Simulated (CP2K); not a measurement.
# Core excitations of phenolate

Where do the core excitations of phenolate lie (O K edge), and which settings decide that?

Calculated with CP2K 2026.2; linear-response TDDFT with core-valence separation, all-electron GAPW.

### Step 1. Starting point

Bond lengths: O1–C2 1.275 Å, C2–C3 1.408 Å, C3–C4 1.403 Å, C4–C5 1.388 Å, C5–C6 1.388 Å, C2–C7 1.407 Å, C6–C7 1.403 Å, C3–H8 1.089 Å, C4–H9 1.084 Å, C5–H10 1.083 Å, C6–H11 1.084 Å, C7–H12 1.089 Å. Angles: O1–C2–C3 122.8°, O1–C2–C7 122.8°, C3–C2–C7 114.5°, C2–C3–C4 123.3°, C2–C3–H8 118.0°, C4–C3–H8 118.7°, C3–C4–C5 120.0°, C3–C4–H9 119.4°, C5–C4–H9 120.7°, C4–C5–C6 119.0°, C4–C5–H10 120.5°, C6–C5–H10 120.5°, C5–C6–C7 120.0°, C5–C6–H11 120.6°.

### Step 2. Relaxing the start structure

The start structure is a rough guess, built from the bonding pattern.

Contents of run.inp:

```
&GLOBAL
  PROJECT mol
  RUN_TYPE GEO_OPT
  PRINT_LEVEL LOW
  PREFERRED_DIAG_LIBRARY SCALAPACK
&END GLOBAL
&MOTION
  &GEO_OPT
    OPTIMIZER BFGS
    MAX_ITER 60
    MAX_FORCE 6.0E-4
    MAX_DR 6.0E-3
    RMS_DR 3.0E-3
  &END GEO_OPT
&END MOTION
&FORCE_EVAL
  &DFT
    BASIS_SET_FILE_NAME BASIS_MOLOPT_UZH
    POTENTIAL_FILE_NAME POTENTIAL_UZH
    CHARGE -1
    &MGRID
      CUTOFF 320
      REL_CUTOFF 40
    &END MGRID
    &POISSON
      PERIODIC NONE
      PSOLVER WAVELET
    &END POISSON
    &SCF
      EPS_SCF 1.0E-6
      MAX_SCF 60
    &END SCF
    &XC
      &XC_FUNCTIONAL PBE
      &END XC_FUNCTIONAL
    &END XC
  &END DFT
  &SUBSYS
    &CELL
      ABC 12 12 12
      PERIODIC NONE
    &END CELL
    &TOPOLOGY
      &CENTER_COORDINATES
      &END CENTER_COORDINATES
    &END TOPOLOGY
    &COORD
      O     2.538600    0.933700    0.186800
      C     1.344800    0.494600    0.098900
      C     0.312800    1.214600   -0.531700
      C    -1.004100    0.742000   -0.634500
      C    -1.341700   -0.493500   -0.098700
      C    -0.359800   -1.243600    0.534200
      C     0.950300   -0.750000    0.624600
      H     0.554500    2.186800   -0.959500
      H    -1.749500    1.349900   -1.134400
      H    -2.356100   -0.866500   -0.173400
      H    -0.593900   -2.211700    0.961900
      H     1.704100   -1.356100    1.125700
    &END COORD
    &KIND O
      BASIS_SET TZV2P-MOLOPT-PBE-GTH-q6
      POTENTIAL GTH-PBE-q6
    &END KIND
    &KIND C
      BASIS_SET TZV2P-MOLOPT-PBE-GTH-q4
      POTENTIAL GTH-PBE-q4
    &END KIND
    &KIND H
      BASIS_SET TZV2P-MOLOPT-PBE-GTH-q1
      POTENTIAL GTH-PBE-q1
    &END KIND
  &END SUBSYS
&END FORCE_EVAL
```

Command:

```
> OMP_NUM_THREADS=2 cp2k.psmp -i run.inp -o run.out
```

Numbers of over 12 decimals in the logs are rounded to 6 here.

The program printed:

```text
 [... set-up and first SCF ...]
    16 DIIS/Diag.  0.67E-06    1.3     0.00000069       -53.1429661704 -3.08E-12
  *** SCF run converged in    16 steps ***
  Electronic density on regular grids:        -35.9999999896        0.0000000104
  Core density on regular grids:               34.9999999976       -0.0000000024
  Total charge density on r-space grids:       -0.9999999920
  Total charge density g-space grids:          -0.9999999920
  Overlap energy of the core charge distribution:               3.09881e-06
[...]
Total charge density on r-space grids:       -0.9999999679
  Total charge density g-space grids:          -0.9999999679
  Overlap energy of the core charge distribution:               2.42688e-06
  Self energy of the core charge distribution:               -128.563484
  Core Hamiltonian energy:                                     39.383215
  Hartree energy:                                              51.948113
  Exchange-correlation energy:                                -15.915079
  Total energy:                                               -53.147232
 ENERGY| Total FORCE_EVAL ( QS ) energy [hartree]            -53.147232
```

It took 3.7 min on 2 threads of Arm Neoverse V1, shared host; peak memory 0.95 GiB; 6.1 min of CPU time.

The optimisation converged. Bond lengths (Å): O1–C2 1.282, C2–C3 1.451, C2–C7 1.451, C3–C4 1.392, C4–C5 1.408, C5–C6 1.408, C6–C7 1.393, C–H 1.091 to 1.096.

### Step 3. O K edge, PBEh(45%), aug-cc-pVDZ

One atom of each bonding pattern is excited: O1 (bonded to C).

Contents of run.inp:

```
&GLOBAL
  PROJECT mol
  RUN_TYPE ENERGY
  PRINT_LEVEL LOW
  PREFERRED_DIAG_LIBRARY SCALAPACK
&END GLOBAL
&FORCE_EVAL
  &DFT
    BASIS_SET_FILE_NAME EMSL_BASIS_SETS
    POTENTIAL_FILE_NAME POTENTIAL
    AUTO_BASIS RI_XAS MEDIUM
    CHARGE -1
    &MGRID
      CUTOFF 300
      REL_CUTOFF 50
      NGRIDS 5
    &END MGRID
    &QS
      METHOD GAPW
    &END QS
    &POISSON
      PERIODIC NONE
      PSOLVER WAVELET
    &END POISSON
    &SCF
      SCF_GUESS ATOMIC
      EPS_SCF 1.0E-07
      MAX_SCF 60
    &END SCF
    &XC
      &XC_FUNCTIONAL
        &HYB_GGA_XC_PBEH
          _BETA 0.45
        &END HYB_GGA_XC_PBEH
      &END XC_FUNCTIONAL
      &HF
        FRACTION 0.45
        &MEMORY
          MAX_MEMORY 6000
        &END MEMORY
      &END HF
    &END XC
    &XAS_TDP
      &DONOR_STATES
        DEFINE_EXCITED BY_INDEX
        ATOM_LIST 1
        STATE_TYPES 1s
        N_SEARCH 7
        LOCALIZE
      &END DONOR_STATES
      TAMM_DANCOFF T
      N_EXCITED 30
      GRID O 150 200
      &KERNEL
        RI_REGION 3
        &XC_FUNCTIONAL
          &HYB_GGA_XC_PBEH
            _BETA 0.45
          &END HYB_GGA_XC_PBEH
        &END XC_FUNCTIONAL
        &EXACT_EXCHANGE
          FRACTION 0.45
        &END EXACT_EXCHANGE
      &END KERNEL
    &END XAS_TDP
    &LOCALIZE
    &END LOCALIZE
  &END DFT
  &SUBSYS
    &CELL
      ABC 13 13 13
      PERIODIC NONE
    &END CELL
    &TOPOLOGY
      &CENTER_COORDINATES
      &END CENTER_COORDINATES
    &END TOPOLOGY
    &COORD
      O     2.567462    0.939021    0.213675
      C     1.368360    0.496904    0.113582
      C     0.309197    1.237205   -0.545512
      C    -0.993171    0.755939   -0.646328
      C    -1.361260   -0.493522   -0.111453
      C    -0.363344   -1.248010    0.534650
      C     0.945734   -0.785100    0.647007
      H     0.577022    2.209820   -0.967109
      H    -1.748794    1.364803   -1.155671
      H    -2.385005   -0.863177   -0.192556
      H    -0.621648   -2.225529    0.957855
      H     1.705447   -1.388354    1.151859
    &END COORD
    &KIND O
      BASIS_SET aug-cc-pVDZ
      POTENTIAL ALL
    &END KIND
    &KIND C
      BASIS_SET aug-cc-pVDZ
      POTENTIAL ALL
    &END KIND
    &KIND H
      BASIS_SET aug-cc-pVDZ
      POTENTIAL ALL
    &END KIND
  &END SUBSYS
&END FORCE_EVAL
```

The program printed:

```text
[banner, memory and clock lines left out]
 [... set-up lines ...]
 [... banner ...]
 TOTAL NUMBERS AND MAXIMUM NUMBERS
  Total number of            - Atomic kinds:                                   3
                             - Atoms:                                         12
                             - Shell sets:                                    81
                             - Shells:                                        88
                             - Primitive Cartesian functions:                154
                             - Cartesian basis functions:                    220
                             - Spherical basis functions:                    206
  Maximum angular momentum of the orbital basis functions:                     2
 SCF PARAMETERS         Density guess:                                    ATOMIC
                        max_scf:                                              60
                        max_scf_history:                                       0
                        max_diis:                                              4
                        eps_scf:                                        1.00E-07
                        eps_scf_history:                                0.00E+00
                        eps_diis:                                       1.00E-01
                        eps_eigval:                                     1.00E-05
                        level_shift [a.u.]:                             0.000000
                        Mixing method:                           DIRECT_P_MIXING
                        No outer SCF
 Extrapolation method: initial_guess
 Number of electrons:                                                         50
 Number of occupied orbitals:                                                 25
 Number of molecular orbitals:                                                25
 Number of orbital functions:                                                206
 Number of independent orbital functions:                                    206
 SCF WAVEFUNCTION OPTIMIZATION
  Step     Update method      Time    Convergence         Total energy    Change
     1 P_Mix/Diag. 0.40E+00   20.1     3.39390564      -312.3650713117 -3.12E+02
     2 P_Mix/Diag. 0.40E+00    3.3     2.05494944      -309.7933462044  2.57E+00
     3 P_Mix/Diag. 0.40E+00    3.2     1.24235695      -308.4193841060  1.37E+00
     4 P_Mix/Diag. 0.40E+00    3.2     0.74764232      -307.6574721891  7.62E-01
     5 P_Mix/Diag. 0.40E+00    3.3     0.45229051      -307.2233948938  4.34E-01
     6 P_Mix/Diag. 0.40E+00    3.3     0.27530180      -306.9714924992  2.52E-01
     7 P_Mix/Diag. 0.40E+00    3.2     0.16700806      -306.8235284396  1.48E-01
     8 P_Mix/Diag. 0.40E+00    3.5     0.10091013      -306.7359379084  8.76E-02
     9 P_Mix/Diag. 0.40E+00    3.5     0.06068582      -306.6838306414  5.21E-02
    10 DIIS/Diag.  0.70E-03    3.4     0.03601584      -306.6527358865  3.11E-02
    11 DIIS/Diag.  0.28E-04    3.5     0.00021348      -306.6063608347  4.64E-02
    12 DIIS/Diag.  0.17E-04    3.3     0.00006640      -306.6063608441 -9.47E-09
    13 DIIS/Diag.  0.24E-04    3.3     0.00005154      -306.6063608444 -2.45E-10
    14 DIIS/Diag.  0.79E-05    3.4     0.00001232      -306.6063608449 -5.45E-10
    15 DIIS/Diag.  0.13E-05    3.6     0.00000268      -306.6063608450 -5.08E-11
    16 DIIS/Diag.  0.64E-06    3.5     0.00000058      -306.6063608450 -1.71E-12
    17 DIIS/Diag.  0.33E-06    3.2     0.00000030      -306.6063608450 -3.98E-13
    18 DIIS/Diag.  0.60E-07    3.2     0.00000006      -306.6063608450  2.84E-13
  *** SCF run converged in    18 steps ***
  Electronic density on regular grids:        -36.9749853956       13.0250146044
  Core density on regular grids:               49.0000000000       -0.0000000000
  Hard and soft densities (Lebedev):         -269.8972455050     -256.8722304378
  Total Rho_soft + Rho1_hard - Rho1_soft      -50.0000004628
  Total charge density (r-space):              -1.0000004628
  Total Rho_soft + Rho0_soft (g-space):        -1.0000005350
  Overlap energy of the core charge distribution:               9.45084e-06
  Self energy of the core charge distribution:               -254.638970
  Core Hamiltonian energy:                                    -48.139930
  Hartree energy:                                              95.567216
  Exchange-correlation energy:                                 -9.767604
  Hartree-Fock Exchange energy:                               -18.561754
  GAPW| Exc from hard and soft atomic rho1:                   -14.520929
  GAPW| local Eh = 1 center integrals:                        -56.544398
  Total energy:                                              -306.606361
  !===========================================================================!
  !                              XAS TDP                                      !
  !    Starting TDDFPT driven X-rays absorption spectroscopy calculations     !
  !===========================================================================!
  # Create and initialize the XAS_TDP environment
 LOCALIZE| The spread relative to a set of orbitals is computed
 LOCALIZE| Orbitals to be localized: Those with index between          1 and        7
 LOCALIZE| Spread defined by the Berry phase operator
 LOCALIZE| Optimal unitary transformation generated by Jacobi algorithm
  XAS_TDP| Reference calculation: Restricted Closed-Shell Kohn-Sham
  XAS_TDP| Tamm-Dancoff Approximation (TDA): On
  XAS_TDP| Transition Dipole Representation: VELOCITY
  XAS_TDP| EPS_PGF_XAS: 1.0E-05 (= EPS_PGF_ORB)
  XAS_TDP| EPS_FILTER: 1.0E-10
  XAS_TDP| Radial Grid(s) Info: Kind,  na,  nr
                                   O, 150, 200
  XAS_TDP| RI Region's Radius:  3.00 Ang
  XAS_TDP| XC Kernel Functional(s) used for the kernel:
 [... set-up lines ...]
  XAS_TDP| Exact Exchange Kernel: Yes
  EXACT_EXCHANGE| Scale: 0.450
  EXACT_EXCHANGE| Potential : Coulomb
  EXACT_EXCHANGE| EPS_SCREENING: 1.0E-08
  XAS_TDP| Overlap matrix occupation:  1.00
  # Localizing core orbitals for better identification
    Spread Functional     sum_in -w_i ln(|z_in|^2)    sum_in w_i(1-|z_in|^2)
                          sum_in w_i(1-|z_in|^2)/n
    Initial Spread (Berry) :                 0.6762121906        0.6754755065
                                             0.0964965009
    Localization by iterative Jacobi rotation
    Localization  for spin   1 converged in      2 iterations
    Spread Functional     sum_in -w_i ln(|z_in|^2)    sum_in w_i(1-|z_in|^2)
                          sum_in w_i(1-|z_in|^2)/n
    Total Spread (Berry) :                   0.6440306117        0.6433661893
                                             0.0919094556
  # Diagonalize localized MOs wrt the KS matrix in the subspace of each excited
    atom for better donor state identification.
  # Assign the relevant subset of the    7  lowest energy MOs to excited atoms
                    Associated    Associated        Distance to   MO spread (Ang^2)
  Spin  MO index    atom index     atom kind    MO center (Ang)   -w_i ln(|z_ij|^2)
     1         1             1             O          1.172E-04           1.498E-02
  # Integrating the xc kernel on the atomic grids ...
      Excited atom, natoms in RI_REGION:
                 1                    6
  # Computing the RI 3-center Coulomb integrals ...
  # Computing the RI 3-center Exchange integrals for batch    1(/   1) of 1 atoms of kind: O
  # Start of calculations for donor state of type 1s for atom   1 of kind O
    The following localized MO(s) have been associated with the donor state(s)
    based on the overlap with the components of a minimal STO basis:
                                             Spin   MO index     overlap(sum)
                                                1          1          0.99559
    The next best overlap for spin 1 is 0.00000 for MO with index    1
    Mulliken population analysis retricted to the associated MO(s) yields:
                                                  Spin  MO index     charge
                                                     1         1      0.996
    Calculations done:
    First singlet XAS excitation energy (eV):                527.607606
  !===========================================================================!
  !     End of TDDFPT driven X-rays absorption spectroscopy calculations      !
  !===========================================================================!
 ENERGY| Total FORCE_EVAL ( QS ) energy [hartree]           -306.606361
```

Elapsed: 82 s, on 2 threads; peak memory 2.1 GiB.

206 basis functions. The leading line of an atom is its first one with 35 % of the strongest within 2.5 eV of its lowest line over the strength cut. The first lines with a strength over 0.0015, states within 0.01 eV together:

```
            atom  energy (eV)  states  strength, one atom
O1 (bonded to C)       527.61       1              0.0253
                       530.59       1              0.0028
                       530.60       1              0.0031
                       530.99       1              0.0019
                       533.06       1              0.0075
                       533.61       1              0.0051
                       534.11       1              0.0052
```

On this uncorrected scale the thresholds (GW2X ionisation energy less its shift, from the run below) lie at O1 525.9 eV; lines above them are discretised continuum.

Broadened with Gaussians of full width 0.5 eV, alike atoms added (oscillator strength per eV; rows of zeros left out):

```
E (eV)    sum
527.00  0.001
527.25  0.012
527.50  0.042
527.75  0.039
528.00  0.010
528.25  0.002
528.50  0.002
528.75  0.001
529.75  0.001
530.00  0.002
530.25  0.005
530.50  0.012
530.75  0.012
531.00  0.006
531.25  0.003
531.50  0.002
531.75  0.002
532.00  0.003
532.25  0.001
532.50  0.001
532.75  0.005
533.00  0.014
533.25  0.012
533.50  0.010
533.75  0.010
534.00  0.015
534.25  0.027
```

### Step 4. GW2X correction, O K edge

Changed: GW2X switched on. The orbitals of the earlier run with this functional and basis are copied in, so most of the SCF is skipped.

Changes to run.inp since step 3:

```diff
@@ -25,3 +25,3 @@
     &SCF
-      SCF_GUESS ATOMIC
+      SCF_GUESS RESTART
       EPS_SCF 1.0E-07
@@ -64,2 +64,4 @@
       &END KERNEL
+      &GW2X
+      &END GW2X
     &END XAS_TDP
```

The program printed:

```text
 [... SCF ...]
 Total energy:                                              -306.606361
 [...]
  # Start of calculations for donor state of type 1s for atom   1 of kind O
    The following localized MO(s) have been associated with the donor state(s)
    based on the overlap with the components of a minimal STO basis:
                                             Spin   MO index     overlap(sum)
                                                1          1          0.99559
    The next best overlap for spin 1 is 0.00000 for MO with index    1
    Mulliken population analysis retricted to the associated MO(s) yields:
                                                  Spin  MO index     charge
                                                     1         1      0.996
    - GW2X correction for donor MO with spin  1 and MO index    1:
                             iteration                convergence (eV)
                                     1                       15.593836
                                     2                        6.569398
                                     3                        0.319245
                                     4                        0.000550
      Final GW2X shift for this donor MO (eV):   4.028301
    Calculations done:
    First singlet XAS excitation energy (eV):                531.635907
    Ionization potentials for XPS (GW2X):                    529.972391
  !===========================================================================!
  !     End of TDDFPT driven X-rays absorption spectroscopy calculations      !
  !===========================================================================!
 ENERGY| Total FORCE_EVAL ( QS ) energy [hartree]           -305.004416
```

Run time: 27 s. Hardware: 2 threads; peak memory 2.2 GiB.

The closing ENERGY line (-305.004 Ha) differs from the SCF total energy (-306.606 Ha); it is printed after the GW2X step and isn't used here.

Against PBEh(45%) in aug-cc-pVDZ, the leading line moves by +4.03 eV, to 531.64 eV.

```
atom  GW2X shift (eV)  core ionisation energy (eV)  leading line (eV)  term value (eV)
  O1             4.03                       529.97             531.64            -1.67
```

### Step 5. Another functional, O K edge

Changed: functional from PBEh(45%) to PBE0.

Changes to run.inp since step 3:

```diff
@@ -32,3 +32,2 @@
         &HYB_GGA_XC_PBEH
-          _BETA 0.45
         &END HYB_GGA_XC_PBEH
@@ -36,3 +35,3 @@
       &HF
-        FRACTION 0.45
+        FRACTION 0.25
         &MEMORY
@@ -57,3 +56,2 @@
           &HYB_GGA_XC_PBEH
-            _BETA 0.45
           &END HYB_GGA_XC_PBEH
@@ -61,3 +59,3 @@
         &EXACT_EXCHANGE
-          FRACTION 0.45
+          FRACTION 0.25
         &END EXACT_EXCHANGE
```

The program printed:

```text
 [... SCF ...]
 Total energy:                                              -306.588137
 [...]
  # Start of calculations for donor state of type 1s for atom   1 of kind O
    The following localized MO(s) have been associated with the donor state(s)
    based on the overlap with the components of a minimal STO basis:
                                             Spin   MO index     overlap(sum)
                                                1          1          0.99477
    The next best overlap for spin 1 is 0.00000 for MO with index    1
    Mulliken population analysis retricted to the associated MO(s) yields:
                                                  Spin  MO index     charge
                                                     1         1      0.995
    Calculations done:
    First singlet XAS excitation energy (eV):                518.454882
  !===========================================================================!
  !     End of TDDFPT driven X-rays absorption spectroscopy calculations      !
  !===========================================================================!
 ENERGY| Total FORCE_EVAL ( QS ) energy [hartree]           -306.588137
```

Wall time 84 s (2 threads); peak memory 2.1 GiB.

Against PBEh(45%) in aug-cc-pVDZ, the leading line moves by -8.41 eV, to 519.20 eV; the strength of O1's goes from 0.0253 to 0.0181. The next line of O1 over the strength cut lies 2.10 eV higher, against 2.98.

[end of part 1 of 2]

[Banner, clock and machine lines of the logs are left out without a mark of their own.]

[Logs are printed without paths, hosts, clocks, repeated set-up lines and the standing remarks that a program may print on its own settings, such as how far it seeks lower states.]

[Hosts, paths, dates, database ids (printed as entryN), source tags and the programs' standing remarks are cut or masked in the printed files.]
